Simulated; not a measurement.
# Band gap of SnS2 (2H monolayer) from density functionals to GW, part 2 of 2

Aim: the gap of SnS2 (2H monolayer) at several levels of theory on one structure, with the time that each takes.

Density functionals, hybrids and G0W0, plane waves, PAW. Known limits of the many-body steps: finite bands, screening cutoff and k mesh; no spin-orbit coupling in G0W0; screening cutoff under 40 eV in some runs; crude mesh.

So far. Step 5 (PBE0 on the 6×6×1 mesh): Over mesh and listed points the gap is 2.214 eV, from k = Γ to k = (0.500, 0.000, 0.000). The least direct gap found is 2.520 eV, at k = Γ. PBE0 against HSE06: 2.214 − 1.508 = +0.706 eV, with the same mesh, files and cutoff, and both edges at the same k points. Step 6 (G0W0@PBE, 6×6×1 mesh, 651 empty bands, screening to 90 …): Over all 7 irreducible mesh points the G0W0 gap is 1.963 eV, from k = Γ to k = (0.000, -0.500, 0.000).

In doubt: masses and optical values from hybrid runs of this build are listed as unsure (step 7), which bears on the screening that GW takes from such a start.

### 7. G0W0@HSE06, 6×6×1 mesh, 302 empty bands, screening to 54 eV, PAW set soft_1 files

This step: G0W0 on HSE06, plane waves, PAW; PAW set soft_1.

Contents of input.yaml:

```yaml
crystal:
  lattice:
    - [3.614401902, 0.0, 0.0]
    - [-1.807200951, 3.1301638666, 0.0]
    - [0.0, 0.0, 29.7]
  atoms:
    - { symbol: Sn, position: [0.3333333333, 0.6666666667, 0.5] }
    - { symbol: S, position: [0.6666666667, 0.3333333333, 0.5544052191] }
    - { symbol: S, position: [0.6666666667, 0.3333333333, 0.4455947809] }
  periodic: [true, true, false]
kpoints:
  mp_grid: { grid: [6, 6, 1] }
hamiltonian:
  xc: hse06
  pseudopotentials: { kind: paw, paw: { folder: soft_1 } }
scf:
  occupations: { method: fixed }
gw:
  n_empty_bands: 302
  ecut_chi: 54.0
  qp_bands: [v2, c2]
  qp_kpoints: band_edges
  screening: { model: contour_deformation }
```

On the command line:

```console
dft run input.yaml --threads 4 --pin off --max-ram 17510MiB --backend cpu --events-out ev --progress --plain --runs-dir out
```

Numbers of over 12 decimals in the logs are rounded to 6 here.

The log of the run:

```text
[...]
Crystal: 3 atoms, lattice volume = 336.016 Å³
Basis set: ecut = 420 eV, 6435 PW (Γ)
Bands: 17, of which v1, the nominal top of the filled ones, is band 13 counted from 1 (12 counted from 0)
Symmetry: 12 space group operations
[...]
k-points: 7 of 36 (time reversal used)
[...]
1    14     -4.2844   -11.4034    -2.7857   -15.0329  0.7817    -3.4283    -3.4405  root
     1    15     -2.0183    -7.6315    -3.6151   -11.8493  0.7867    -1.4080    -1.4156  root
[...]
6    12     -9.3570   -17.0190     2.2628   -14.6045  0.7234    -9.5095    -9.5087  root
     6    13     -7.2604   -18.0882     2.0718   -15.8652  0.7555    -7.4120    -7.4116  root
     6    14     -4.5558   -10.8713    -2.8279   -14.5689  0.7784    -3.6726    -3.6861  root
     6    15     -3.2014    -7.7457    -3.2868   -11.6674  0.7840    -2.5583    -2.5665  root
[key lines of the parts left out:]
Free energy (F): -7833.758216 eV
Fermi energy:    -6.992644 eV
```

Run time: 5.1 min. Hardware: 4 threads of Arm Neoverse V1, shared host; peak memory 4.1 GiB.

This step gave:

| Quantity | Value |
| --- | --- |
| bands summed | 315 |
| plane waves in the screening matrix | 299 |
| G0W0 gap over the corrected points | 2.405 eV |
| k of the valence top | 0, 0, 0 |
| k of the conduction bottom | 0, -0.5, 0 |
| starting gap on the mesh | 1.508 eV |
| Z at the valence top | 0.7603 |
| Z at the conduction bottom | 0.7881 |
| least direct G0W0 gap over the corrected points | 2.675 eV |

Over all 7 irreducible mesh points the G0W0 gap is 2.405 eV, from k = Γ to k = (0.000, -0.500, 0.000). The HSE06 gap of this run on the mesh is 1.508 eV. The two states that bound the G0W0 gap lie that far apart at the start, so the correction of the gap is 2.405 − 1.508 = +0.897 eV. G0W0@HSE06 against G0W0@PBE with 315 bands (a further run, in the table below): 2.405 − 1.931 = +0.474 eV, with the same mesh, files and cutoffs, and both edges at the same k points.

### 8. Gap and time by level

Each gap is the least one over the points named; times are wall times on shared hosts, not benchmarks. A G0W0 time includes the run's own self-consistent start. Runs with listed points see these and the mesh alone, so an edge that moves elsewhere is missed. Rows marked * are further runs, not shown as steps, whose inputs differ from the G0W0 step on the same start in the columns given; solver thresholds can differ too. Symmetry makes (0.500, 0.000, 0.000) and (0.000, -0.500, 0.000) one point.

```tsv
level	mesh	files, cutoff	bands summed, screening	points	gap (eV)	valence top	conduction bottom	least direct gap (eV)	time
PBE	6×6×1	soft_1 PAW, 420 eV	-	mesh and path	0.779	Γ	(0.500, 0.000, 0.000)	1.065	3.8 s
PBE+SOC	9×9×1	soft_1 PAW, 420 eV	-	mesh and path	0.752	Γ	(0.500, 0.000, 0.000)	1.068	32 s
HSE06	6×6×1	soft_1 PAW, 420 eV	-	mesh and listed points	1.508	Γ	(0.500, 0.000, 0.000)	1.837	50 s
PBE0	6×6×1	soft_1 PAW, 420 eV	-	mesh and listed points	2.214	Γ	(0.500, 0.000, 0.000)	2.520	48 s
G0W0@PBE*	6×6×1	soft_1 PAW, 420 eV	120, 27 eV	all 7 irreducible mesh points	1.941	Γ	(0.000, -0.500, 0.000)	2.188	25 s
G0W0@PBE*	6×6×1	soft_1 PAW, 420 eV	315, 54 eV	all 7 irreducible mesh points	1.931	Γ	(0.000, -0.500, 0.000)	2.199	2 min
G0W0@PBE	6×6×1	soft_1 PAW, 420 eV	664, 90 eV	all 7 irreducible mesh points	1.963	Γ	(0.000, -0.500, 0.000)	2.234	10 min
G0W0@PBE*	9×9×1	soft_1 PAW, 420 eV	315, 54 eV	all 12 irreducible mesh points	2.088	Γ	(0.000, 0.444, 0.000)	2.268	6.4 min
G0W0@PBE*	3×3×1	soft_1 PAW, 420 eV	315, 54 eV	all 3 irreducible mesh points	1.742	Γ	Γ	1.742	30 s
G0W0@HSE06	6×6×1	soft_1 PAW, 420 eV	315, 54 eV	all 7 irreducible mesh points	2.405	Γ	(0.000, -0.500, 0.000)	2.675	5.1 min
```

### 9. Summary of results

| Property | Result |
| --- | --- |
| PBE, over mesh and path | 0.779 eV |
| PBE+SOC, over mesh and path | 0.752 eV |
| HSE06, over mesh and listed points | 1.508 eV |
| PBE0, over mesh and listed points | 2.214 eV |
| G0W0@PBE (664 bands, 6×6×1), over all 7 irreducible mesh points | 1.963 eV |
| G0W0@HSE06, over all 7 irreducible mesh points | 2.405 eV |
| known limits | finite bands, screening cutoff and k mesh; no spin-orbit coupling in G0W0; screening cutoff under 40 eV in some runs; crude mesh |

**Reading.** The rows run from 0.752 eV (PBE+SOC) to 2.405 eV (G0W0@HSE06). They differ in mesh, bands and screening cutoff of G0W0 and the points over which the gap was sought as well as in level, so only pairs that share these are like for like. HSE06 against PBE: 1.508 − 0.779 = +0.729 eV, with the same mesh, files and cutoff, and both edges at the same k points. PBE0 against HSE06: 2.214 − 1.508 = +0.706 eV, with the same mesh, files and cutoff, and both edges at the same k points. G0W0@HSE06 against G0W0@PBE with 315 bands: 2.405 − 1.931 = +0.474 eV, with the same mesh, files and cutoffs, and both edges at the same k points. G0W0@PBE (664 bands, 6×6×1) moves the gap of its own start on the mesh by 1.963 − 0.779 = +1.184 eV, between the same two levels. Both edges that PBE shows over mesh and path lie at k points where levels were corrected. Levels at other points were not corrected, so a lower G0W0 gap elsewhere in the zone is not ruled out. G0W0@HSE06 moves the gap of its own start on the mesh by 2.405 − 1.508 = +0.897 eV, between the same two levels. Both edges that HSE06 shows over mesh and listed points lie at k points where levels were corrected. Levels at other points were not corrected, so a lower G0W0 gap elsewhere in the zone is not ruled out. What spin-orbit coupling does to the G0W0 levels was not computed, so no sum with the G0W0 gap is formed. For G0W0@PBE: from 120 bands and 27 eV to 664 bands and 90 eV the gap moves by 1.963 − 1.941 = +0.022 eV (rung by rung 1.941, 1.931, 1.963 eV); bands and screening cutoff rise together, so their parts are not told apart. The gap turns back along the series (1.941, 1.931, 1.963 eV), so no line is drawn and the limit is not known. The other G0W0 rows are shown at one basis each (315 bands), so their distance from the limit is not known here. With the 9×9×1 mesh in place of the 6×6×1 mesh and all else as in the G0W0@PBE row with 315 bands, the gap differs by 2.088 − 1.931 = +0.157 eV, and that of the start by 0.853 − 0.779 = +0.074 eV; an edge lies at another k point, so this need not be the shift of one pair of states. With the 3×3×1 mesh in place of the 6×6×1 mesh and all else as in the G0W0@PBE row with 315 bands, the gap differs by 1.742 − 1.931 = −0.189 eV, and that of the start by 1.038 − 0.779 = +0.259 eV; an edge lies at another k point, so this need not be the shift of one pair of states. The G0W0 runs are scalar-relativistic. G0W0 is shown with one set of atomic data (soft_1 PAW), so the error from the files is not known here. A screening cutoff under 40 eV is crude: G0W0@PBE with 120 bands at 27 eV. The 3×3×1 mesh is crude for this cell: the images of its supercell lie only 11 Å apart. Failed or unusable runs of this series, left out of the table: G0W0@PBE (6×6×1 mesh, soft_1 PAW files, 420 eV, 1196 empty bands) reached its time limit after 25 min.

[Paths, hosts, dates, memory and timing lines, banners, echoed tables and standing remarks are left out of the program output.]

[Logs are printed without paths, hosts, clocks, repeated set-up lines and the standing remarks that a program may print on its own settings, such as how far it seeks lower states.]

[Runs of the session that timed out or met a known fault of the program may be left out.]

[Cells called generated may have been cut or substituted from an entry of the Crystallography Open Database or the Materials Project.]

[Hosts, paths, dates, database ids (printed as entryN), source tags and the programs' standing remarks are cut or masked in the printed files.]
